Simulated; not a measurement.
# Band gap of Ge2MoN4 (MoSi2N4-type monolayer) from density functionals to GW, part 2 of 2

Aim: the gap of Ge2MoN4 (MoSi2N4-type monolayer) at several levels of theory on one structure, with the time that each takes.

Density functionals, hybrids and G0W0, plane waves, PAW. Known limits of the many-body steps: finite bands, screening cutoff and k mesh; no spin-orbit coupling in G0W0; screening cutoff under 40 eV in some runs; crude mesh.

So far. Step 5 (PBE0 on the 6×6×1 mesh): Over mesh and listed points the gap is 2.049 eV, from k = Γ to k = (0.333, 0.333, 0.000). The least direct gap found is 2.762 eV, at k = (0.333, 0.333, 0.000). PBE0 against HSE06: 2.049 − 1.390 = +0.659 eV, with the same mesh, files and cutoff, and both edges at the same k points. The program's warnings for this run: metallic iterate; xc potential rough in thin density.

In doubt: masses and optical values from hybrid runs of this build are listed as unsure (step 7), which bears on the screening that GW takes from such a start.

## (7) G0W0@HSE06, 6×6×1 mesh, 159 empty bands, screening to 39 eV, PAW set soft_1 files

This step: G0W0 on HSE06, plane waves, PAW; PAW set soft_1.

Contents of input.yaml:

```yaml
crystal:
  lattice:
    - [2.9743497379, 0.0, 0.0]
    - [-1.4871748689, 2.5758624327, 0.0]
    - [0.0, 0.0, 37.7]
  atoms:
    - { symbol: Mo, position: [0.0, 0.0, 0.5] }
    - { symbol: "N", position: [0.3333333333, 0.6666666667, 0.5317146755] }
    - { symbol: "N", position: [0.3333333333, 0.6666666667, 0.4682853245] }
    - { symbol: Ge, position: [0.3333333333, 0.6666666667, 0.5806690192] }
    - { symbol: Ge, position: [0.3333333333, 0.6666666667, 0.4193309808] }
    - { symbol: "N", position: [0.6666666667, 0.3333333333, 0.5964224723] }
    - { symbol: "N", position: [0.6666666667, 0.3333333333, 0.4035775277] }
  periodic: [true, true, false]
kpoints:
  mp_grid: { grid: [6, 6, 1] }
hamiltonian:
  xc: hse06
  pseudopotentials: { kind: paw, paw: { folder: soft_1 } }
scf:
  occupations: { method: fixed }
gw:
  n_empty_bands: 159
  ecut_chi: 39.0
  qp_bands: [v2, c2]
  qp_kpoints: band_edges
  screening: { model: contour_deformation }
```

Command:

```bash
dft run input.yaml --threads 4 --pin off --max-ram 17510MiB --backend cpu --events-out ev --progress --plain --runs-dir out
```

Numbers of over 12 decimals in the logs are rounded to 6 here.

The program printed:

```text
[...]
Crystal: 7 atoms, lattice volume = 288.839 Å³
Basis set: ecut = 420 eV, 5513 PW (Γ)
Bands: 38, of which v1, the nominal top of the filled ones, is band 31 counted from 1 (30 counted from 0)
Symmetry: 12 space group operations
[...]
k-points: 7 of 36 (time reversal used)
[...]
1    32     -2.7946   -13.6176    -3.4556   -18.0715  0.7868    -1.7700    -1.7963  root
     1    33     -2.3616   -13.4893    -4.1252   -18.5655  0.7834    -1.3867    -1.4105  root
[...]
6    30     -8.8652   -21.4568     3.5655   -18.2123  0.7743    -8.5454    -8.5442  root
     6    31     -6.5363   -20.3489     1.0164   -20.0230  0.7785    -5.8518    -5.8459  root
     6    32     -4.4245   -17.1426    -2.5119   -20.8450  0.7729    -3.1941    -3.2340  root
     6    33     -1.4730   -15.5497    -4.4323   -20.9828  0.7542    -0.4389    -0.4722  root
[key lines of the parts left out:]
Free energy (F): -15086.811326 eV
Fermi energy:    -5.814575 eV
```

The job ended after 6 min (4 threads of Arm Neoverse N1, shared host; peak memory 6 GiB; 21 min of CPU time).

Numbers from this step:

* bands summed: 190
* plane waves in the screening matrix: 189
* G0W0 gap over the corrected points: 1.884 eV
* k of the valence top: 0, 0, 0
* k of the conduction bottom: 0.3333, 0.3333, 0
* starting gap on the mesh: 1.390 eV
* Z at the valence top: 0.7802
* Z at the conduction bottom: 0.7729
* least direct G0W0 gap over the corrected points: 2.612 eV

Over all 7 irreducible mesh points the G0W0 gap is 1.884 eV, from k = Γ to k = (0.333, 0.333, 0.000). The HSE06 gap of this run on the mesh is 1.390 eV. The two states that bound the G0W0 gap lie that far apart at the start, so the correction of the gap is 1.884 − 1.390 = +0.494 eV. G0W0@HSE06 against G0W0@LDA with 190 bands (a further run, in the table below): 1.884 − 1.727 = +0.157 eV, with the same mesh, files and cutoffs, and both edges at the same k points. The program's warnings for this run: metallic iterate.

## (8) The ladder

Each gap is the least one over the points named; times are wall times on shared hosts, not benchmarks. A G0W0 time includes the run's own self-consistent start. Runs with listed points see these and the mesh alone, so an edge that moves elsewhere is missed. Rows marked * are further runs, not shown as steps, whose inputs differ from the G0W0 step on the same start in the columns given; solver thresholds can differ too. Rows marked ? have an edge level that the program doubts.

| level | mesh | files, cutoff | bands summed, screening | points | gap (eV) | valence top | conduction bottom | least direct gap (eV) | time |
| --- | --- | --- | --- | --- | --- | --- | --- | --- | --- |
| LDA | 9×9×1 | soft_1 PAW, 420 eV | - | mesh and path | 1.010 | (0.050, 0.000, 0.000) | (0.333, 0.333, 0.000) | 1.738 | 19 s |
| LDA+SOC | 9×9×1 | soft_1 PAW, 420 eV | - | mesh and path | 1.008 | (0.050, 0.000, 0.000) | (0.333, 0.333, 0.000) | 1.665 | 2.1 min |
| HSE06 | 6×6×1 | soft_1 PAW, 420 eV | - | mesh and listed points | 1.390 | Γ | (0.333, 0.333, 0.000) | 2.112 | 2.4 min |
| PBE0 | 6×6×1 | soft_1 PAW, 420 eV | - | mesh and listed points | 2.049 | Γ | (0.333, 0.333, 0.000) | 2.762 | 2.4 min |
| G0W0@LDA*? | 6×6×1 | soft_1 PAW, 420 eV | 87, 19.5 eV | 6 of 7 irreducible mesh points | 1.775 | Γ | (0.333, 0.333, 0.000) | 2.384 | 43 s |
| G0W0@LDA* | 6×6×1 | soft_1 PAW, 420 eV | 190, 39 eV | 6 of 7 irreducible mesh points | 1.727 | Γ | (0.333, 0.333, 0.000) | 2.411 | 98 s |
| G0W0@LDA | 6×6×1 | soft_1 PAW, 420 eV | 374, 65 eV | 6 of 7 irreducible mesh points | 1.700 | Γ | (0.333, 0.333, 0.000) | 2.412 | 5.8 min |
| G0W0@LDA* | 6×6×1 | soft_1 PAW, 420 eV | 662, 97.5 eV | 6 of 7 irreducible mesh points | 1.716 | Γ | (0.333, 0.333, 0.000) | 2.440 | 22 min |
| G0W0@LDA* | 9×9×1 | soft_1 PAW, 420 eV | 190, 39 eV | 6 of 12 irreducible mesh points | 1.762 | Γ | (0.333, 0.333, 0.000) | 2.416 | 5.3 min |
| G0W0@LDA*? | 3×3×1 | soft_1 PAW, 420 eV | 190, 39 eV | all 3 irreducible mesh points | 1.228 | Γ | (0.333, 0.333, 0.000) | 2.101 | 27 s |
| G0W0@HSE06 | 6×6×1 | soft_1 PAW, 420 eV | 190, 39 eV | all 7 irreducible mesh points | 1.884 | Γ | (0.333, 0.333, 0.000) | 2.612 | 6 min |

## (9) Results

| Quantity | Value |
| --- | --- |
| LDA, over mesh and path | 1.010 eV |
| LDA+SOC, over mesh and path | 1.008 eV |
| HSE06, over mesh and listed points | 1.390 eV |
| PBE0, over mesh and listed points | 2.049 eV |
| G0W0@LDA (374 bands, 6×6×1), over 6 of 7 irreducible mesh points | 1.700 eV |
| G0W0@HSE06, over all 7 irreducible mesh points | 1.884 eV |
| known limits | finite bands, screening cutoff and k mesh; no spin-orbit coupling in G0W0; screening cutoff under 40 eV in some runs; crude mesh |

In words: The rows run from 1.008 eV (LDA+SOC) to 2.049 eV (PBE0). They differ in mesh, bands and screening cutoff of G0W0 and the points over which the gap was sought as well as in level, so only pairs that share these are like for like. LDA+SOC against LDA: 1.008 − 1.010 = −0.002 eV, with the same mesh, set of files (read in its fully relativistic form for the spin-orbit run) and cutoff, and both edges at the same k points. PBE0 against HSE06: 2.049 − 1.390 = +0.659 eV, with the same mesh, files and cutoff, and both edges at the same k points. G0W0@HSE06 against G0W0@LDA with 190 bands: 1.884 − 1.727 = +0.157 eV, with the same mesh, files and cutoffs, and both edges at the same k points. G0W0@LDA (374 bands, 6×6×1) moves the gap of its own start on the mesh by 1.700 − 1.021 = +0.679 eV, between the same two levels. Over mesh and path, LDA puts the valence top at k = (0.050, 0.000, 0.000), where no G0W0 correction was computed. The G0W0 gap over the whole zone is therefore not known from this run; at its settings it can only be equal to or under the 1.700 eV found, and no correction is carried over from another point. For the start itself the gap is 1.010 eV over mesh and path and 1.021 eV on the mesh of the G0W0 run, in runs that differ in mesh (9×9×1 and 6×6×1). G0W0@HSE06 moves the gap of its own start on the mesh by 1.884 − 1.390 = +0.494 eV, between the same two levels. Both edges that HSE06 shows over mesh and listed points lie at k points where levels were corrected. Levels at other points were not corrected, so a lower G0W0 gap elsewhere in the zone is not ruled out. What spin-orbit coupling does to the G0W0 levels was not computed, so no sum with the G0W0 gap is formed. For G0W0@LDA: from 87 bands and 19.5 eV to 662 bands and 97.5 eV the gap moves by 1.716 − 1.775 = −0.059 eV (rung by rung 1.775, 1.727, 1.700, 1.716 eV); bands and screening cutoff rise together, so their parts are not told apart. The gap turns back along the series (1.775, 1.727, 1.700, 1.716 eV), so no line is drawn and the limit is not known. The other G0W0 rows are shown at one basis each (190 bands), so their distance from the limit is not known here. With the 9×9×1 mesh in place of the 6×6×1 mesh and all else as in the G0W0@LDA row with 190 bands, the gap differs by 1.762 − 1.727 = +0.035 eV, and that of the start by 1.024 − 1.021 = +0.003 eV. With the 3×3×1 mesh in place of the 6×6×1 mesh and all else as in the G0W0@LDA row with 190 bands, the gap differs by 1.228 − 1.727 = −0.499 eV, and that of the start by 0.963 − 1.021 = −0.058 eV. The program doubts an edge level of G0W0@LDA with 190 bands (3×3×1, soft_1 PAW). For G0W0@LDA (374 bands, 6×6×1): the program's warnings for this run: metallic iterate. For G0W0@HSE06: the program's warnings for this run: metallic iterate. For the further run with 87 bands on the 6×6×1 mesh, the program warns: metallic iterate. For the further run with 190 bands on the 6×6×1 mesh, the program warns: metallic iterate. For the further run with 662 bands on the 6×6×1 mesh, the program warns: metallic iterate. For the further run with 190 bands on the 9×9×1 mesh, the program warns: metallic iterate. For the further run with 190 bands on the 3×3×1 mesh, the program warns: metallic iterate. The G0W0 runs are scalar-relativistic. G0W0 is shown with one set of atomic data (soft_1 PAW), so the error from the files is not known here. A screening cutoff under 40 eV is crude: G0W0@HSE06 with 190 bands at 39 eV, G0W0@LDA with 87 bands at 19.5 eV and G0W0@LDA with 190 bands at 39 eV. The 3×3×1 mesh is crude for this cell: the images of its supercell lie only 9 Å apart.

[Paths, hosts, dates, memory and timing lines, banners, echoed tables and standing remarks are left out of the program output.]

[Logs are printed without paths, hosts, clocks, repeated set-up lines and the standing remarks that a program may print on its own settings, such as how far it seeks lower states.]

[Runs of the session that timed out or met a known fault of the program may be left out.]

[Cells called generated may have been cut or substituted from an entry of the Crystallography Open Database or the Materials Project.]

[Hosts, paths, dates, database ids (printed as entryN), source tags and the programs' standing remarks are cut or masked in the printed files.]
